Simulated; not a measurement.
# Li(100) / 3 layers CaO / Li(100) under bias, part 2 of 2

Aim: the current through Li(100) / 3 layers CaO / Li(100) against voltage, with the density solved under bias.

unnamed code; plane-wave DFT, PBE+D3(BJ), PAW files; relaxation of a short slab with its lowest layers held (the session's first sound run).

So far. Step 2 (Relaxation of a short slab): One spacing between layers goes from 1.75 Å at the start to 1.34 Å. The largest force component on a free atom ends at 0.029 eV/Å, under the tolerance of 0.03, after 15 steps.

### 3. Under bias

Bulk layers are now laid under and over the relaxed middle, so that the leads repeat exactly. The density is solved on a 6×6 mesh with one point along the slab's normal, since vacuum closes the cell; the transmission takes a finer 16×16 mesh, because tunnelling weighs small parts of the zone. The current is taken at 300 K, and the energy step of 0.036 eV resolves that Fermi function; the density is filled with the wider smearing of 0.1 eV, which the coarser mesh needs. The outer part of each lead acts as a reservoir.

This step: plane-wave DFT, PBE, PAW files; density and current solved under bias between two reservoirs (Landauer), middle relaxed in a short slab, bulk layers laid on.

System of this step: Li(100) / 3 layers CaO / Li(100). The cell holds 33 atoms: 27 Li, 3 O and 3 Ca. Its edges and angles: a = 3.510 Å, b = 3.510 Å, c = 65.721 Å, α = 90.0°, β = 90.0°, γ = 90.0°. It derives from CaO and Li. Regions: left lead, 14 atoms (14 Li); barrier, 6 atoms (3 O and 3 Ca); right lead, 13 atoms (13 Li). Vacuum lies along c.

input.yaml

```yaml
crystal:
  lattice:
    - [3.51, 0.0, 0.0]
    - [0.0, 3.51, 0.0]
    - [0.0, 0.0, 65.7210343415]
  atoms:
    - { symbol: Li, position: [0.5, 0.5, 0.1065108008] }
    - { symbol: Li, position: [0.0, 0.0, 0.1332145802] }
    - { symbol: Li, position: [0.5, 0.5, 0.1599183596] }
    - { symbol: Li, position: [0.0, 0.0, 0.1866221389] }
    - { symbol: Li, position: [0.5, 0.5, 0.2133259183] }
    - { symbol: Li, position: [0.0, 0.0, 0.2400296976] }
    - { symbol: Li, position: [0.5, 0.5, 0.266733477] }
    - { symbol: Li, position: [0.0, 0.0, 0.2934372563] }
    - { symbol: Li, position: [0.5, 0.5, 0.3201410357] }
    - { symbol: Li, position: [0.0, 0.0, 0.346844815] }
    - { symbol: Li, position: [0.5, 0.5, 0.3735485944] }
    - { symbol: Li, position: [0.0, 0.0, 0.4002523737] }
    - { symbol: Li, position: [0.5, 0.5, 0.420576019] }
    - { symbol: Li, position: [0.0, 0.0, 0.4456564045] }
    - { symbol: O, position: [0.0, 0.0, 0.4746893601] }
    - { symbol: Ca, position: [0.5, 0.5, 0.4744721221] }
    - { symbol: O, position: [0.5, 0.5, 0.5101347481] }
    - { symbol: Ca, position: [0.0, 0.0, 0.5101262134] }
    - { symbol: O, position: [0.0, 0.0, 0.5455592598] }
    - { symbol: Ca, position: [0.5, 0.5, 0.5457568616] }
    - { symbol: Li, position: [0.0, 0.0, 0.5745298863] }
    - { symbol: Li, position: [0.5, 0.5, 0.5997476263] }
    - { symbol: Li, position: [0.0, 0.0, 0.6264514056] }
    - { symbol: Li, position: [0.5, 0.5, 0.653155185] }
    - { symbol: Li, position: [0.0, 0.0, 0.6798589643] }
    - { symbol: Li, position: [0.5, 0.5, 0.7065627437] }
    - { symbol: Li, position: [0.0, 0.0, 0.733266523] }
    - { symbol: Li, position: [0.5, 0.5, 0.7599703024] }
    - { symbol: Li, position: [0.0, 0.0, 0.7866740817] }
    - { symbol: Li, position: [0.5, 0.5, 0.8133778611] }
    - { symbol: Li, position: [0.0, 0.0, 0.8400816404] }
    - { symbol: Li, position: [0.5, 0.5, 0.8667854198] }
    - { symbol: Li, position: [0.0, 0.0, 0.8934891992] }
kpoints:
  mp_grid: { grid: [6, 6, 1] }
hamiltonian:
  xc: pbe
scf:
  occupations: { method: fermi_dirac, width: 0.1 }
  max_iter: 80
output:
  current_voltage:
    leads: [[4, 6], [27, 29]]
    bias: [0.25, 0.5, 1.0]
    kmesh: [16, 16]
    de: 0.036
    electrode_ends: [13, 20]
  write_potential: true
  write_density: true
  volumetric_format: npy
  elf: true
```

Run with:

```bash
$ dft run input.yaml --threads 8 --pin off --max-ram 14336MiB --backend cpu --events-out ev --progress --plain --runs-dir out
```

Numbers of over 12 decimals in the logs are rounded to 6 here.

The program printed:

```text
[...]
Crystal: 33 atoms, lattice volume = 809.690 Å³
Basis set: ecut = 420 eV, 15799 PW (Γ)
Bands: 98, of which v1, the nominal top of the filled ones, is band 65 counted from 1 (64 counted from 0)
Symmetry: 8 space group operations
[...]
k-points: 10 of 36
[...]
SCF iter   1: F=—  HF=-12688.764227 eV  |F-HF|=—  |Δ(HF+E_count)|=         —  Δρ=1.18e-3  dr2=8.73e-1  ethr=1.77e-3  ⟨swp⟩=12.9  Hψ=6371  notcnv=0  defer=63
[...]
SCF iter  10: F=-12688.751262 eV  HF=-12688.751262 eV  |F-HF|=6.62e-9  |Δ(HF+E_count)|=   3.49e-8  Δρ=1.04e-6  dr2=1.98e-8  ethr=7.75e-11  ⟨swp⟩=19.1  Hψ=4141  notcnv=0
SCF 1 converged in 10 iterations: F = -12688.751262 eV  dr2 = 1.98e-8
[...]
bias +0 V, iteration  1: dr2 9.28e-4 eV, mean Fermi level 1.1973 eV
bias +0 V, iteration  2: dr2 1.77e-4 eV, mean Fermi level 1.1997 eV
bias +0 V, iteration  3: dr2 1.75e-4 eV, mean Fermi level 1.1997 eV
bias +0 V, iteration  4: dr2 9.81e-6 eV, mean Fermi level 1.1999 eV
bias +0 V, iteration  5: dr2 9.51e-6 eV, mean Fermi level 1.2001 eV
bias +0 V, iteration  6: dr2 3.99e-7 eV, mean Fermi level 1.2002 eV
bias +0 V, iteration  7: dr2 1.47e-7 eV, mean Fermi level 1.2002 eV
bias +0 V, iteration  8: dr2 1.52e-8 eV, mean Fermi level 1.2002 eV
bias +0.25 V, iteration  1: dr2 4.13e1 eV, mean Fermi level 1.1997 eV
bias +0.25 V, iteration  2: dr2 6.15e0 eV, mean Fermi level 1.1969 eV
bias +0.25 V, iteration  3: dr2 3.84e-2 eV, mean Fermi level 1.1977 eV
bias +0.25 V, iteration  4: dr2 4.93e-4 eV, mean Fermi level 1.1981 eV
bias +0.25 V, iteration  5: dr2 7.40e-5 eV, mean Fermi level 1.1982 eV
bias +0.25 V, iteration  6: dr2 1.30e-5 eV, mean Fermi level 1.1982 eV
bias +0.25 V, iteration  7: dr2 1.07e-5 eV, mean Fermi level 1.1982 eV
bias +0.25 V, iteration  8: dr2 1.58e-6 eV, mean Fermi level 1.1983 eV
bias +0.25 V, iteration  9: dr2 2.41e-7 eV, mean Fermi level 1.1983 eV
bias +0.25 V, iteration 10: dr2 3.52e-8 eV, mean Fermi level 1.1983 eV
bias +0.5 V, iteration  1: dr2 2.02e-2 eV, mean Fermi level 1.1962 eV
bias +0.5 V, iteration  2: dr2 4.89e-3 eV, mean Fermi level 1.1965 eV
bias +0.5 V, iteration  3: dr2 2.37e-4 eV, mean Fermi level 1.1962 eV
bias +0.5 V, iteration  4: dr2 4.18e-6 eV, mean Fermi level 1.1963 eV
bias +0.5 V, iteration  5: dr2 9.07e-7 eV, mean Fermi level 1.1963 eV
bias +0.5 V, iteration  6: dr2 3.20e-7 eV, mean Fermi level 1.1964 eV
bias +0.5 V, iteration  7: dr2 7.69e-8 eV, mean Fermi level 1.1964 eV
bias +1 V, iteration  1: dr2 2.02e-2 eV, mean Fermi level 1.1921 eV
bias +1 V, iteration  2: dr2 4.51e-3 eV, mean Fermi level 1.1920 eV
bias +1 V, iteration  3: dr2 8.06e-5 eV, mean Fermi level 1.1913 eV
bias +1 V, iteration  4: dr2 1.28e-5 eV, mean Fermi level 1.1912 eV
bias +1 V, iteration  5: dr2 3.43e-6 eV, mean Fermi level 1.1913 eV
bias +1 V, iteration  6: dr2 7.10e-7 eV, mean Fermi level 1.1913 eV
bias +1 V, iteration  7: dr2 1.75e-7 eV, mean Fermi level 1.1913 eV
bias +1 V, iteration  8: dr2 3.31e-8 eV, mean Fermi level 1.1913 eV
transmission: 194 of 1890 steps passed
transmission: 378 of 1890 steps passed
[...]
transmission: 1890 of 1890 steps passed
[...]
SCF converged after 10 iterations
Free energy (F): -12688.751262 eV
[...]
Internal energy: -12688.310274 eV  (E = F + TS)
E sigma→0 (E₀):  -12688.530768 eV
Entropy (-TS):   -0.440988 eV (-13.363 meV/atom)
Fermi energy:    1.198639 eV
[...]
--- Band table (eV; the first three rows and the last of 10) ---
  k-point 0: bands = [... 61 lower, -0.7430, -0.5363, -0.1944, 0.0761, 0.4319, 0.7560, 1.1302, 1.4872, ... 29 higher]
  k-point 1: bands = [... 61 lower, -0.4920, -0.2883, 0.0522, 0.3198, 0.6712, 0.9932, 1.3597, 1.7152, ... 29 higher]
  k-point 2: bands = [... 61 lower, 0.2252, 0.4112, 0.7274, 0.9634, 1.2669, 1.5232, 1.7898, 1.9035, ... 29 higher]
  k-point 9: bands = [... 61 lower, 1.8872, 1.8872, 2.1229, 2.1229, 2.2602, 2.2602, 2.5097, 2.5097, ... 29 higher]
--- Current–voltage curve ---
  leads      : [4, 6] from 7.00 to 26.30 and [27, 29] from 39.42 to 58.72 Å, reservoirs outside 19.28 and 46.44
  electrodes : end at 29.29 and 37.76 Å
  density    : 150 bands, filled at a thermal energy of 1.000e-1 eV; current at 300 K
  bias (V)   current (A)   every other point   every other energy   edges, levels   drop (V)   electrons moved   misfit (meV)   iterations
        +0      0.0000e0            0.0000e0             0.0000e0        0.0000e0     +0.000            0.00e0           19.5   8
     +0.25     1.7635e-7           1.4817e-7            1.7636e-7      3.4732e-10     +0.243           2.95e-3           21.2   10
      +0.5     3.1671e-7           2.6932e-7            3.1679e-7      1.3364e-10     +0.490           5.99e-3           21.6   7
        +1     5.5977e-7           5.0860e-7            5.5993e-7      1.8750e-11     +0.989           1.15e-2           23.3   8
  At 0 V the conductance is 7.8855e-7 S, 6.4005e12 S/m².
```

Run time: 7.5 min. Hardware: 8 threads of Arm Neoverse V2, shared host; peak memory 4.7 GiB.

Reading the cycles: dr2 is the Hartree energy of the density residual (eV), the measure of convergence; HF is the Harris–Foulkes estimate of the energy, which meets the free energy F at convergence.

This run has no spin polarisation although its electron count is odd.

Numbers from this step:

```yaml
free_energy: -12688.7513 eV
energy_at_zero_smearing: -12688.5308 eV
fermi_energy: 1.199 eV
conductance_at_0_v: 6.40e12 S/m²
conductance_at_0_v_per_cell: 0.01018 G₀
current_at_0p25_v: 1.76e-7 A
voltage_drop_at_0p25_v: 0.2426 V
current_at_0p5_v: 3.17e-7 A
voltage_drop_at_0p5_v: 0.4902 V
current_at_1_v: 5.60e-7 A
voltage_drop_at_1_v: 0.9888 V
cell_area: 12.32 Å²
i_v_at_the_lowest_positive_bias_per_cell: 0.009104 G₀
```

Cell area 12.320 Å². Table of current through one cell, I by bias:

```tsv
bias (V)	current through one cell, I (μA)
0.000	0
0.250	0.176
0.500	0.317
1.000	0.560
```

Curves for up to five of the biases; the window between the two Fermi levels is ±V/2. Transmission per spin, zone mean against energy, zero at the mean Fermi level; read off at these points:

```tsv
energy (eV)	0 V	0.25 V	0.5 V	1 V
-0.792	-	-	-	0.00516
-0.720	-	-	-	0.00519
-0.648	-	-	-	0.00497
-0.540	-	-	0.00518	0.00477
-0.468	-	-	0.00526	0.00479
-0.396	-	0.00510	0.00515	0.00530
-0.324	-	0.00563	0.00534	0.00536
-0.252	0.00599	0.00584	0.00529	0.00554
-0.144	0.00673	0.00654	0.00611	0.00558
-0.072	0.00780	0.00688	0.00635	0.00566
0.000	0.00993	0.00788	0.00737	0.00563
0.072	0.0123	0.0289	0.00764	0.00662
0.144	0.0132	0.0126	0.00938	0.00673
0.252	0.0256	0.0271	0.0126	0.00837
0.324	-	0.0206	0.0158	0.00842
0.396	-	0.0272	0.0164	0.0104
0.468	-	-	0.0261	0.0126
0.540	-	-	0.0312	0.0163
0.648	-	-	-	0.0178
0.720	-	-	-	0.0286
0.792	-	-	-	0.0342
```

The open channels of the leads at 0 V, zone mean by energy, zero at the Fermi level:

```tsv
energy (eV)	channels left	channels right
-0.288	1.11	1.11
-0.252	1.08	1.08
-0.216	1.11	1.11
-0.180	1.14	1.14
-0.144	1.14	1.14
-0.108	1.16	1.16
-0.072	1.16	1.16
-0.036	1.19	1.18
0.000	1.16	1.18
0.036	1.22	1.19
0.072	1.22	1.22
0.108	1.22	1.22
0.144	1.22	1.22
0.180	1.22	1.22
0.216	1.29	1.25
0.252	1.30	1.29
0.288	1.29	1.33
```

Hartree potential energy less that at 0 V, planar mean against z:

```tsv
z (Å)	0.25 V (eV)	0.5 V (eV)	1 V (eV)
2.5	0.0598	0.120	0.240
5.0	0.116	0.232	0.463
7.5	0.123	0.246	0.491
10.0	0.123	0.246	0.491
12.5	0.123	0.246	0.491
15.0	0.123	0.245	0.490
17.5	0.122	0.244	0.488
20.0	0.122	0.245	0.490
22.5	0.118	0.240	0.482
25.0	0.114	0.235	0.476
27.5	0.108	0.227	0.465
30.0	0.102	0.208	0.426
32.5	0.0242	0.0480	0.109
35.0	-0.0515	-0.110	-0.214
37.5	-0.126	-0.255	-0.515
40.0	-0.119	-0.247	-0.503
42.5	-0.121	-0.249	-0.502
45.0	-0.121	-0.247	-0.500
47.5	-0.123	-0.246	-0.499
50.0	-0.125	-0.250	-0.504
52.5	-0.128	-0.255	-0.512
55.0	-0.127	-0.253	-0.506
57.5	-0.126	-0.251	-0.505
60.0	-0.130	-0.260	-0.519
62.5	-0.0830	-0.166	-0.330
65.0	-0.0209	-0.0417	-0.0829
```

ELF in the ca plane at fractional y = 0.000, with atoms of Li and O and Ca within 0.2 Å of it. It is the smooth field of the valence electrons, not physical close to the nuclei.

Ten even steps from '0' (0.23 × 1e-1) to '9' (9.83 × 1e-1), each cell a mean:
```
40255303881044118813876761488872387687159502
01455410000256300003688751268750278875100014
24556653223567642001355530012100145542101256
66666666666667776410011000000000001100125777
66666677766677777520000000000000000000136777
45566665445667764211123210000000023321113567
02556531001466520002577640035520267764100035
10355400440155204403787861388861378786125203
60255205992044029933863771587882385477079702
```
Columns run along c (16.0 Å, from fractional 0.35 to 0.60 of the cell), rows up along a (3.5 Å). Atoms in or near the plane, at fractional coordinates: Li at (0.40, 0.00), Li at (0.45, 0.00), O at (0.47, 0.00), Ca at (0.51, 0.00), O at (0.55, 0.00), Li at (0.57, 0.00).

Electrostatic potential energy in the ca plane at fractional y = 0.000, with atoms of Li and O and Ca within 0.2 Å of it. With pseudopotentials it is smooth inside the atoms' cores, unlike the true potential.

Ten even steps from '0' (-42 eV) to '9' (4 eV), each cell a mean:
```
62368999985247999852369500498400048940059732
87789999998778999987789976998732368997799877
99999999999999999999999999999887789999999999
99999999999999999999999999999999999999999999
99999999999999999999999999999999999999999999
99999999999999999999999999999988899999999999
98899999999889999998899999999865689999999988
75579999986458999975589732698510158972379854
51158999984026999841269400288300037830048621
```
Columns run along c (16.0 Å, from fractional 0.34 to 0.58 of the cell; values clipped at the 3rd and 97th percentile), rows up along a (3.5 Å). Atoms in or near the plane, at fractional coordinates: Li at (0.35, 0.00), Li at (0.40, 0.00), Li at (0.45, 0.00), O at (0.47, 0.00), Ca at (0.51, 0.00), O at (0.55, 0.00), Li at (0.57, 0.00).

Valence density in the ca plane at fractional y = 0.000, with atoms of Li and O and Ca within 0.2 Å of it. It is the smooth field of the valence electrons, not physical close to the nuclei.

Ten steps, logarithmic in the rise over the least value, from '0' (0.0 e/Å³) to '9' (7.5 e/Å³), each cell a mean:
```
48840000015872000058833689743689863479964378
02200000001210000012212466421367632246642112
00000000000000000000001222210122210122221000
00000000000000000000000001000000000000000000
00000000000000000000000000000000000000000000
00000000000000000000000111100011100011110000
00000000000000000000001344321245421234431000
25520000003641000025523577632578752367753256
59950000017983000069944799843699963479974499
```
Columns run along c (16.0 Å, from fractional 0.34 to 0.58 of the cell), rows up along a (3.5 Å). Atoms in or near the plane, at fractional coordinates: Li at (0.35, 0.00), Li at (0.40, 0.00), Li at (0.45, 0.00), O at (0.47, 0.00), Ca at (0.51, 0.00), O at (0.55, 0.00), Li at (0.57, 0.00).

The biased cycles converged, and the potential of a lead differs from one period to the next by at most 23 meV, within some hundredths of an eV as wanted.

By hand: at 1 V the transmission averages 0.00697 per spin between −V/2 and V/2, so I ≈ G0 T V = 7.748×10⁻⁵ S × 0.00697 × 1 V = 5.4e-7 A, against 5.6e-7 A from the program's sum.

### 4. Slope of the curve

This step: plane-wave DFT, PBE, PAW files; density and current solved under bias between two reservoirs (Landauer), differences of the sweep.

The dI/dV by differences by bias:

```tsv
bias (V)	dI/dV by differences (G0 a cell)
0.125	0.00910
0.375	0.00725
0.750	0.00627
```

### 5. What came out

| Quantity | Value |
| --- | --- |
| conductance at 0 V | 6.4e12 S/m² |
| current density at 0.25 V | 1.43e12 A/m² |
| current density at 0.5 V | 2.57e12 A/m² |
| current density at 1 V | 4.54e12 A/m² |
| voltage drop at 1 V | 0.989 V |

In words: The junction passes 4.5e12 A/m² at 1 V and has a conductance of 6.4e12 S/m² at 0 V. With 0.010 G0 per surface cell the junction is in the tunnelling regime. 98.9 % of the bias falls between the cuts in the two leads at 1 V, the rest at the reservoirs. I/V changes by a factor of 0.79 from 0.25 to 1 V: the curve is sublinear. On every other k-point the current differs by up to 16 % (at 0.25 V), so the mesh isn't converged. A semilocal functional makes the barrier's gap too small, which is expected to leave the current too high. The CaO is strained by 3.2 % in plane.

[Logs are printed without paths, hosts, clocks, repeated set-up lines and the standing remarks that a program may print on its own settings, such as how far it seeks lower states.]

[Hosts, paths, dates, database ids (printed as entryN), source tags and the programs' standing remarks are cut or masked in the printed files.]
